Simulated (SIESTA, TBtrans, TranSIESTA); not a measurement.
**Nb chain with one bond drawn out by 0.3 Å: electron transport, first of a series**

Aim: the trend of the conductance over a series that starts from Nb chain with one bond drawn out by 0.3 Å. The current runs along the third cell vector; the first and last atoms are layers of the leads.

Calculated with SIESTA 5.4.2, TranSIESTA 5.4.2 and TBtrans 5.4.2; LDA, numerical atomic orbitals (SZP), PseudoDojo norm-conserving files converted to PSML; Green functions with half-infinite leads, in the first sound run; inputs show where later runs differ.

**1. Starting point**

The cell holds 12 atoms: 12 Nb. Its edges and angles: a = 9.000 Å, b = 9.000 Å, c = 28.500 Å, α = 90.0°, β = 90.0°, γ = 90.0°. Regions: left electrode layer, 4 atoms (4 Nb); scattering region, 4 atoms (4 Nb); right electrode layer, 4 atoms (4 Nb). Vacuum lies along a and b. The structure's axis is c.

Structure file:

```cif
data_structure
_symmetry_space_group_name_H-M 'P 1'
_symmetry_Int_Tables_number 1
_cell_length_a 9.0000
_cell_length_b 9.0000
_cell_length_c 28.5000
_cell_angle_alpha 90.000
_cell_angle_beta 90.000
_cell_angle_gamma 90.000
_cell_volume 2308.50
loop_
_atom_site_label
_atom_site_type_symbol
_atom_site_fract_x
_atom_site_fract_y
_atom_site_fract_z
_atom_site_occupancy
Nb1 Nb 0.50000 0.50000 0.04123 1
Nb2 Nb 0.50000 0.50000 0.12368 1
Nb3 Nb 0.50000 0.50000 0.20614 1
Nb4 Nb 0.50000 0.50000 0.28860 1
Nb5 Nb 0.50000 0.50000 0.37105 1
Nb6 Nb 0.50000 0.50000 0.45351 1
Nb7 Nb 0.50000 0.50000 0.54649 1
Nb8 Nb 0.50000 0.50000 0.62895 1
Nb9 Nb 0.50000 0.50000 0.71140 1
Nb10 Nb 0.50000 0.50000 0.79386 1
Nb11 Nb 0.50000 0.50000 0.87632 1
Nb12 Nb 0.50000 0.50000 0.95877 1
```

**2. One principal layer of the lead**

The half-infinite leads enter through self-energies, which come from the Hamiltonian of one bulk principal layer. This run also gives the lead's Fermi level, to which the junction is matched.

The input, ELEC.fdf:

```
SystemLabel ELEC
NumberOfAtoms 4
NumberOfSpecies 1
%block ChemicalSpeciesLabel
  1 41 Nb
%endblock ChemicalSpeciesLabel
LatticeConstant 1.0 Ang
%block LatticeVectors
  9.000000 0.000000 0.000000
  0.000000 9.000000 0.000000
  0.000000 0.000000 9.400000
%endblock LatticeVectors
AtomicCoordinatesFormat Ang
%block AtomicCoordinatesAndAtomicSpecies
  4.500000 4.500000 1.175000 1
  4.500000 4.500000 3.525000 1
  4.500000 4.500000 5.875000 1
  4.500000 4.500000 8.225000 1
%endblock AtomicCoordinatesAndAtomicSpecies
XC.Functional LDA
XC.Authors PW92
PAO.BasisSize SZP
PAO.EnergyShift 0.01 Ry
PAO.SplitNorm 0.15
Mesh.Cutoff 300 Ry
ElectronicTemperature 300 K
Spin non-polarized
MaxSCFIterations 200
SCF.MustConverge true
SCF.DM.Tolerance 0.0001
SCF.H.Tolerance 0.001 eV
SCF.Mixer.Method Pulay
SCF.Mixer.Weight 0.1
SCF.Mixer.History 10
WriteMullikenPop 1
%block kgrid.MonkhorstPack
  1 0 0 0.0
  0 1 0 0.0
  0 0 32 0.0
%endblock kgrid.MonkhorstPack
Diag.ParallelOverK true
TS.HS.Save true
TS.DE.Save true
```

Launch:

```sh
$ OMP_NUM_THREADS=1 mpirun -n 2 siesta ELEC.fdf > s0.lead.out
```

What it wrote:

```text
[set-up: chosen lines alone; mixer, timer, moment and ruler lines and repeats of a warning are left out throughout]
                           *  WELCOME TO SIESTA  *
reinit: Reading from file ELEC.fdf
reinit: System Label: ELEC
Semicore shell(s) with  8 electrons included in the valence for Nb
%block PAO.Basis                 # Define Basis set
# WARNING: This information might be incomplete!
Nb                    5                    # Species label, number of l-shells
 n=4   0   1                         # n, l, Nzeta
   3.051
   1.000
 n=5   0   1                         # n, l, Nzeta
   7.874
   1.000
 n=4   1   1                         # n, l, Nzeta
   3.504
   1.000
 n=5   1   1                         # n, l, Nzeta
   7.874
   1.000
 n=4   2   1                         # n, l, Nzeta
   6.130
   1.000
%endblock PAO.Basis
siesta: System type = chain
initatomlists: Number of atoms, orbitals, and projectors:      4    52    72
redata: Spin configuration                          = none
redata: Mesh Cutoff                                 =   300.0000 Ry
redata: Max. number of SCF Iter                     =      200
Total number of electrons:    52.000000
siesta: k-grid: Number of k-points = 17
Attempting to read DM from file... Failed...
InitMesh: MESH = 96 x 96 x 100 = 921600
InitMesh: Mesh cutoff (required, used) =   300.000   312.785 Ry
[...]
iscf     Eharris(eV)        E_KS(eV)     FreeEng(eV)     dDmax    Ef(eV) dHmax(eV)
   scf:    1    -6747.988311    -6758.481041    -6758.512454  0.538217 -2.158498  6.015470
   scf:    2    -6760.030884    -6759.275599    -6759.304638  0.037858 -2.474342  4.833789
   scf:    3    -6761.593671    -6760.661111    -6760.684443  0.131644 -3.718965  0.492216
   scf:    4    -6760.577437    -6760.650421    -6760.674659  0.062024 -4.134684  1.073670
   scf:    5    -6760.740487    -6760.703330    -6760.727781  0.024381 -3.883903  0.315791
   scf:    6    -6760.693548    -6760.699293    -6760.724801  0.011206 -3.898736  0.406796
   scf:    7    -6760.713800    -6760.708413    -6760.733670  0.012191 -3.768031  0.032960
   scf:    8    -6760.708121    -6760.708271    -6760.733593  0.000528 -3.773968  0.050724
   scf:    9    -6760.707885    -6760.708083    -6760.733472  0.000548 -3.780085  0.069165
   scf:   10    -6760.708804    -6760.708498    -6760.733721  0.002029 -3.756518  0.003284
mix: Pulay -- inversion failed, > SVD [rank/size] 4 / 9
   scf:   11    -6760.708520    -6760.708509    -6760.733722  0.000112 -3.755260  0.000455
   scf:   12    -6760.708509    -6760.708509    -6760.733722  0.000010 -3.755380  0.000153
SCF Convergence by DM+H criterion
max |DM_out - DM_in|         :     0.0000103702
max |H_out - H_in|      (eV) :     0.0001534608
SCF cycle converged after 12 iterations
[...]
siesta: E_KS(eV) =            -6760.7085
[...]
Max    0.000000    constrained
[...]
siesta: Final energy (eV):
siesta:  Band Struct. =   -1402.220924
siesta:       Kinetic =    1997.844050
siesta:       Hartree =    4777.078948
siesta:         Edftu =       0.000000
siesta:       Eso     =       0.000000
siesta:    Ext. field =       0.000000
siesta:         Exch. =   -1275.417209
siesta:         Corr. =    -130.875988
siesta:     Bulk bias =       0.000000
siesta:   Exch.-corr. =   -1406.293197
siesta:  Ion-electron =  -11891.633016
siesta:       Ion-ion =    -237.705293
siesta:       Ekinion =       0.000000
siesta: D3 dispersion =       0.000000
siesta:         Total =   -6760.708509
siesta:         Fermi =      -3.755380
[...]
WARNING: BASIS_ENTHALPY and BASIS_HARRIS_ENTHALPY files are deprecated. They will be removed in future releases.
[...]
Mulliken Atomic Populations:
Atom #   charge [q] valence [e]  Species
     1     0.000000   13.000000  Nb
     2     0.000000   13.000000  Nb
     3    -0.000000   13.000000  Nb
     4    -0.000000   13.000000  Nb
--------------------
 Total     0.000000
[...]
Job completed
Job completed
```

The job ended after 5.5 s (2 MPI ranks of Arm Neoverse V2, shared host; peak memory 0.44 GiB).

This step gave:

```
free energy                                    : -6760.7337 eV
Fermi energy                                   : -3.755 eV
orbitals                                       : 52
largest coupling past the next principal layer : 0 eV
```

SIESTA lists orbital radii in bohr. The longest on the lead's atoms, 7.87 bohr, is 4.17 Å, so two such orbitals overlap up to 8.33 Å; the nearest atoms of layers two apart are 11.75 Å apart. The projectors of the pseudopotentials let the Hamiltonian reach a little farther than the overlap.

A principal layer may touch only the next one. The stored Hamiltonian has no element past the next layer.

**3. Self-consistent junction, 0 V, case stretch 0.3 Å**

This step: LDA, numerical atomic orbitals (SZP), PseudoDojo norm-conserving files converted to PSML; open system by non-equilibrium Green functions (TranSIESTA 5.4.2).

Now the junction itself. A periodic cycle gives a start, then the density is found from Green functions with open boundaries, summed on a complex contour that starts below the deepest valence shell.

The input, DEV.fdf:

```
SystemLabel DEV
NumberOfAtoms 12
NumberOfSpecies 1
%block ChemicalSpeciesLabel
  1 41 Nb
%endblock ChemicalSpeciesLabel
LatticeConstant 1.0 Ang
%block LatticeVectors
  9.000000 0.000000 0.000000
  0.000000 9.000000 0.000000
  0.000000 0.000000 28.500000
%endblock LatticeVectors
AtomicCoordinatesFormat Ang
%block AtomicCoordinatesAndAtomicSpecies
  4.500000 4.500000 1.175000 1
  4.500000 4.500000 3.525000 1
  4.500000 4.500000 5.875000 1
  4.500000 4.500000 8.225000 1
  4.500000 4.500000 10.575000 1
  4.500000 4.500000 12.925000 1
  4.500000 4.500000 15.575000 1
  4.500000 4.500000 17.925000 1
  4.500000 4.500000 20.275000 1
  4.500000 4.500000 22.625000 1
  4.500000 4.500000 24.975000 1
  4.500000 4.500000 27.325000 1
%endblock AtomicCoordinatesAndAtomicSpecies
XC.Functional LDA
XC.Authors PW92
PAO.BasisSize SZP
PAO.EnergyShift 0.01 Ry
PAO.SplitNorm 0.15
Mesh.Cutoff 300 Ry
ElectronicTemperature 300 K
Spin non-polarized
MaxSCFIterations 200
SCF.MustConverge true
SCF.DM.Tolerance 0.002
SCF.H.Tolerance 0.03 eV
TS.SCF.DM.Tolerance 0.0001
TS.SCF.H.Tolerance 2.205e-04 Ry
SCF.Mixer.Method Pulay
SCF.Mixer.Weight 0.1
SCF.Mixer.History 10
WriteMullikenPop 1
%block kgrid.MonkhorstPack
  1 0 0 0.0
  0 1 0 0.0
  0 0 6 0.0
%endblock kgrid.MonkhorstPack
%block TS.Elecs
  Left
  Right
%endblock TS.Elecs
%block TS.Elec.Left
  HS ELEC.TSHS
  DM-init bulk
  chemical-potential Left
  semi-inf-direction -A3
  electrode-position 1
  bulk true
  Eta 0.0001 eV
  Out-of-core true
  tbt.Out-of-core false
%endblock TS.Elec.Left
%block TS.Elec.Right
  HS ELEC.TSHS
  DM-init bulk
  chemical-potential Right
  semi-inf-direction +A3
  electrode-position end -1
  bulk true
  Eta 0.0001 eV
  Out-of-core true
  tbt.Out-of-core false
%endblock TS.Elec.Right
%block TS.ChemPots
  Left
  Right
%endblock TS.ChemPots
%block TS.ChemPot.Left
  mu V/2
  contour.eq
    begin
      C-Left
      T-Left
    end
%endblock TS.ChemPot.Left
%block TS.Contour.C-Left
  part circle
  from -80.0 eV + V/2 to -10 kT + V/2
  points 40
  method g-legendre
%endblock TS.Contour.C-Left
%block TS.Contour.T-Left
  part tail
  from prev to inf
  points 10
  method g-fermi
%endblock TS.Contour.T-Left
%block TS.ChemPot.Right
  mu -V/2
  contour.eq
    begin
      C-Right
      T-Right
    end
%endblock TS.ChemPot.Right
%block TS.Contour.C-Right
  part circle
  from -80.0 eV - V/2 to -10 kT - V/2
  points 40
  method g-legendre
%endblock TS.Contour.C-Right
%block TS.Contour.T-Right
  part tail
  from prev to inf
  points 10
  method g-fermi
%endblock TS.Contour.T-Right
TS.Elecs.Neglect.Principal true
TS.Contours.Eq.Pole 2.5 eV
%block TS.Contours.nEq
  neq
%endblock TS.Contours.nEq
%block TS.Contour.nEq.neq
  part line
  from -|V|/2 - 5 kT to |V|/2 + 5 kT
  delta 0.02 eV
  method mid-rule
%endblock TS.Contour.nEq.neq
SaveElectrostaticPotential true
DM.UseSaveDM true
SolutionMethod transiesta
TS.Voltage 0 eV
TS.SCF.dQ.Converge false
TS.Contours.nEq.Eta 0.005 eV
```

Launch:

```sh
$ OMP_NUM_THREADS=1 mpirun -n 2 siesta DEV.fdf > s0.scf0.out
```

What it wrote:

```text
[set-up: chosen lines alone; mixer, timer, moment and ruler lines and repeats of a warning are left out throughout]
                           *  WELCOME TO SIESTA  *
reinit: Reading from file DEV.fdf
reinit: System Label: DEV
Semicore shell(s) with  8 electrons included in the valence for Nb
# WARNING: This information might be incomplete!
siesta: System type = chain
initatomlists: Number of atoms, orbitals, and projectors:     12   156   216
redata: Spin configuration                          = none
redata: Mesh Cutoff                                 =   300.0000 Ry
redata: Max. number of SCF Iter                     =      200
Total number of electrons:   156.000000
siesta: k-grid: Number of k-points = 4
ts: Voltage                                         =    0.0000 Volts
ts: Electronic temperature                          =  300.000000 K
ts: Solution method                                 =    BTD
ts:           >> Electrodes <<
ts: >> Left
ts:   Semi-infinite direction for electrode         = negative wrt. E3
ts:   Chemical shift                                =    0.000000 eV
ts:   Electronic temperature                        =  300.000000 K
ts:   Bulk H, S in electrode region                 =    T
ts: >> Right
ts:   Semi-infinite direction for electrode         = positive wrt. E3
ts:   Chemical shift                                =    0.000000 eV
ts:   Electronic temperature                        =  300.000000 K
ts:   Bulk H, S in electrode region                 =    T
ts:            >> Residual contour <<
ts:    Number of poles                              =   16
ts:          >> Equilibrium contour <<
 Left principal cell is perfect!
 Right principal cell is perfect!
Attempting to read DM, EDM from TSDE file... Failed...
Attempting to read DM from file... Failed...
transiesta: Initialization run using siesta
InitMesh: MESH = 96 x 96 x 300 = 2764800
InitMesh: Mesh cutoff (required, used) =   300.000   306.235 Ry
[...]
iscf     Eharris(eV)        E_KS(eV)     FreeEng(eV)     dDmax    Ef(eV) dHmax(eV)
   scf:    1   -20218.552590   -20265.955310   -20266.022825  0.718391 -2.118955 22.429899
   scf:    2   -19281.314333   -19975.013776   -19975.044379  0.939018 -2.828822 91.758547
   scf:    3   -20017.060951   -20244.078113   -20244.172145  0.890113 -2.361428 33.259576
   scf:    4   -20243.498398   -20243.990527   -20244.078210  0.037312 -2.395768 34.659468
   scf:    5   -20246.742023   -20269.290924   -20269.359306  0.423020 -3.150649  9.823333
   scf:    6   -20257.647092   -20270.379549   -20270.449904  0.242889 -3.928991 15.006878
   scf:    7   -20278.630992   -20274.775733   -20274.846595  0.031495 -3.948868 11.733274
   scf:    8   -20273.896772   -20280.632095   -20280.718855  0.191468 -4.008657  3.537595
   scf:    9   -20281.791981   -20281.619102   -20281.703646  0.069538 -3.949657  1.691956
   scf:   10   -20278.877028   -20280.601884   -20280.694380  0.082405 -3.937121  4.545200
   scf:   11   -20281.304040   -20281.424963   -20281.517749  0.043431 -3.971925  1.500453
   scf:   12   -20281.766298   -20281.645988   -20281.738686  0.032232 -3.955272  0.906427
   scf:   13   -20281.457840   -20281.564508   -20281.657491  0.009773 -3.960342  1.768424
   scf:   14   -20281.774650   -20281.695254   -20281.788492  0.016436 -3.932677  0.883387
   scf:   15   -20281.737613   -20281.734745   -20281.827436  0.011859 -3.918985  0.124312
   scf:   16   -20281.736044   -20281.735626   -20281.828375  0.002059 -3.917051  0.076490
   scf:   17   -20281.735387   -20281.735725   -20281.828536  0.001723 -3.915695  0.059039
   scf:   18   -20281.735886   -20281.735863   -20281.828594  0.001120 -3.914338  0.061709
   scf:   19   -20281.735923   -20281.735914   -20281.828632  0.000703 -3.912506  0.053780
   scf:   20   -20281.736154   -20281.736070   -20281.828720  0.001216 -3.909537  0.018145
SCF Convergence by DM+H criterion
max |DM_out - DM_in|         :     0.0012156737
max |H_out - H_in|      (eV) :     0.0181449781
SCF cycle converged after 20 iterations
[...]
*  WELCOME TO TRANSIESTA  *
[...]
transiesta: Initializing bulk DM in electrodes.
[...]
transiesta: Charge distribution, target =    156.00000
Total charge                  [Q]  :    156.00547
Device                        [D]  :     51.10084
Left                          [E1] :    51.10465
Left                 / device [C1] :     0.89998
Right                         [E2] :    51.10465
Right                / device [C2] :     0.90000
Other                         [O]  :      0.89535
Excess charge                [dQ]  :  5.46915E-03
ts-q:         D        E1        C1        E2        C2         dQ
ts-q:    50.909    51.105     0.909    51.105     0.899 -0.178E+00
[...]
iscf     Eharris(eV)        E_KS(eV)     FreeEng(eV)     dDmax    Ef(eV) dHmax(eV)
ts-scf:    1   -25947.674622   -25948.637394   -25948.637394  0.022737 -3.909537  1.761491
ts-q:    52.613    51.105     0.965    51.105     0.983  0.167E+01
ts-scf:    2   -25942.658194   -25952.674893   -25952.674893  0.189529 -3.909537 14.410975
ts-q:    51.079    51.105     0.898    51.105     0.911 -0.784E-02
ts-scf:    3   -25940.292820   -25949.477709   -25949.477709  0.155534 -3.909537  0.626251
ts-q:    51.075    51.105     0.908    51.105     0.906 -0.648E-02
ts-scf:    4   -25949.766407   -25949.632594   -25949.632594  0.011441 -3.909537  0.179041
ts-q:    51.067    51.105     0.909    51.105     0.908 -0.111E-01
ts-scf:    5   -25949.756310   -25949.695447   -25949.695447  0.003779 -3.909537  0.116820
ts-q:    51.062    51.105     0.910    51.105     0.910 -0.132E-01
ts-scf:    6   -25950.325472   -25950.010904   -25950.010904  0.006463 -3.909537  0.161957
ts-q:    51.072    51.105     0.910    51.105     0.911 -0.234E-02
ts-scf:    7   -25950.280002   -25950.144587   -25950.144587  0.001910 -3.909537  0.067470
ts-q:    51.094    51.105     0.912    51.105     0.911  0.215E-01
ts-scf:    8   -25950.449592   -25950.296089   -25950.296089  0.002682 -3.909537  0.152031
ts-q:    51.029    51.105     0.910    51.105     0.908 -0.489E-01
ts-scf:    9   -25949.431156   -25949.879298   -25949.879298  0.007672 -3.909537  0.471243
ts-q:    51.068    51.105     0.911    51.105     0.910 -0.657E-02
ts-scf:   10   -25950.347063   -25950.110864   -25950.110864  0.004730 -3.909537  0.091394
ts-q:    51.082    51.105     0.911    51.105     0.911  0.961E-02
ts-scf:   11   -25950.258175   -25950.183465   -25950.183465  0.001874 -3.909537  0.050633
ts-q:    51.077    51.105     0.911    51.105     0.911  0.348E-02
ts-scf:   12   -25950.117592   -25950.151113   -25950.151113  0.000670 -3.909537  0.003767
ts-q:    51.077    51.105     0.911    51.105     0.911  0.370E-02
ts-scf:   13   -25950.159129   -25950.155101   -25950.155101  0.000051 -3.909537  0.001365
SCF Convergence by DM+H criterion
max |DM_out - DM_in|         :     0.0000506227
max |H_out - H_in|      (eV) :     0.0013650547
     Q(TS) - Q(dev)          :     0.0037005335
SCF cycle converged after 13 iterations
[...]
siesta: E_KS(eV) =           -20282.7162
[...]
Max    1.444752    constrained
[...]
Max    1.444752    constrained
[...]
transiesta: Charge distribution, target =    156.00000
Total charge                  [Q]  :    156.00370
Device                        [D]  :     51.07714
Left                          [E1] :    51.10465
Left                 / device [C1] :     0.91096
Right                         [E2] :    51.10465
Right                / device [C2] :     0.91095
Other                         [O]  :      0.89535
Excess charge                [dQ]  :  3.70053E-03
[...]
siesta: Final energy (eV):
siesta:  Band Struct. =   -4232.277650
siesta:       Kinetic =    5985.744373
siesta:       Hartree =   14205.185321
siesta:         Edftu =       0.000000
siesta:       Eso     =       0.000000
siesta:    Ext. field =       0.000000
siesta:         Exch. =   -3823.924751
siesta:         Corr. =    -392.471268
siesta:     Bulk bias =       0.000000
siesta:   Exch.-corr. =   -4216.396019
siesta:  Ion-electron =  -35443.774781
siesta:       Ion-ion =    -813.475051
siesta:       Ekinion =       0.000000
siesta: D3 dispersion =       0.000000
siesta:         Total =  -20282.716158
ts:         E-dN  =       0.000000
ts:     Band Stru =   -1414.321612
ts:       Kinetic =    2000.855872
ts:      Ion-elec =  -37126.325223
ts:         Total =  -25950.155101
siesta:         Fermi =      -3.909537
siesta: Atomic forces (eV/Ang):
siesta:      1    0.000000   -0.000000    0.003635
siesta:      2   -0.000000   -0.000000    0.006733
siesta:      3   -0.000000    0.000000    0.188587
siesta:      4   -0.000000   -0.000000   -0.546846
siesta:      5   -0.000000   -0.000000    1.444661
siesta:      6    0.000000    0.000000   -0.040253
siesta:      7   -0.000000   -0.000000    0.040428
siesta:      8   -0.000000   -0.000000   -1.444752
siesta:      9    0.000000   -0.000000    0.546883
siesta:     10   -0.000000    0.000000   -0.188623
siesta:     11   -0.000000   -0.000000   -0.006776
siesta:     12   -0.000000   -0.000000   -0.003677
siesta: ----------------------------------------
siesta:    Tot   -0.000000   -0.000000   -0.000000
[...]
WARNING: BASIS_ENTHALPY and BASIS_HARRIS_ENTHALPY files are deprecated. They will be removed in future releases.
[...]
Mulliken Atomic Populations:
Atom #   charge [q] valence [e]  Species
     1     0.000000   13.000000  Nb
     2    -0.000007   13.000007  Nb
     3    -0.004559   13.004559  Nb
     4    -0.003241   13.003241  Nb
     5    -0.036136   13.036136  Nb
     6     0.042051   12.957949  Nb
     7     0.042067   12.957933  Nb
     8    -0.036074   13.036074  Nb
     9    -0.003236   13.003236  Nb
    10    -0.004558   13.004558  Nb
    11    -0.000008   13.000008  Nb
    12    -0.000000   13.000000  Nb
--------------------
 Total    -0.003701
[...]
dhscf: Vacuum level (max, mean) =   -0.058860   -0.071439 eV
[...]
Job completed
Job completed
```

Elapsed: 26 s, on 2 MPI ranks; peak memory 0.76 GiB.

This step gave:

| Property | Result |
| --- | --- |
| orbitals | 156 |
| excess charge of the open region | 0.0037 e |

The open region is not held to a fixed charge; it ends 0.0037 electron over neutrality, which is small.

(Part 1 of 4 ends here.)

[Logs are printed without paths, hosts, clocks, repeated set-up lines and the standing remarks that a program may print on its own settings, such as how far it seeks lower states.]

[Hosts, paths, dates, database ids (printed as entryN), source tags and the programs' standing remarks are cut or masked in the printed files.]

[The hand estimate by Mott's formula is printed only where it lies within 25 % of the full integral.]
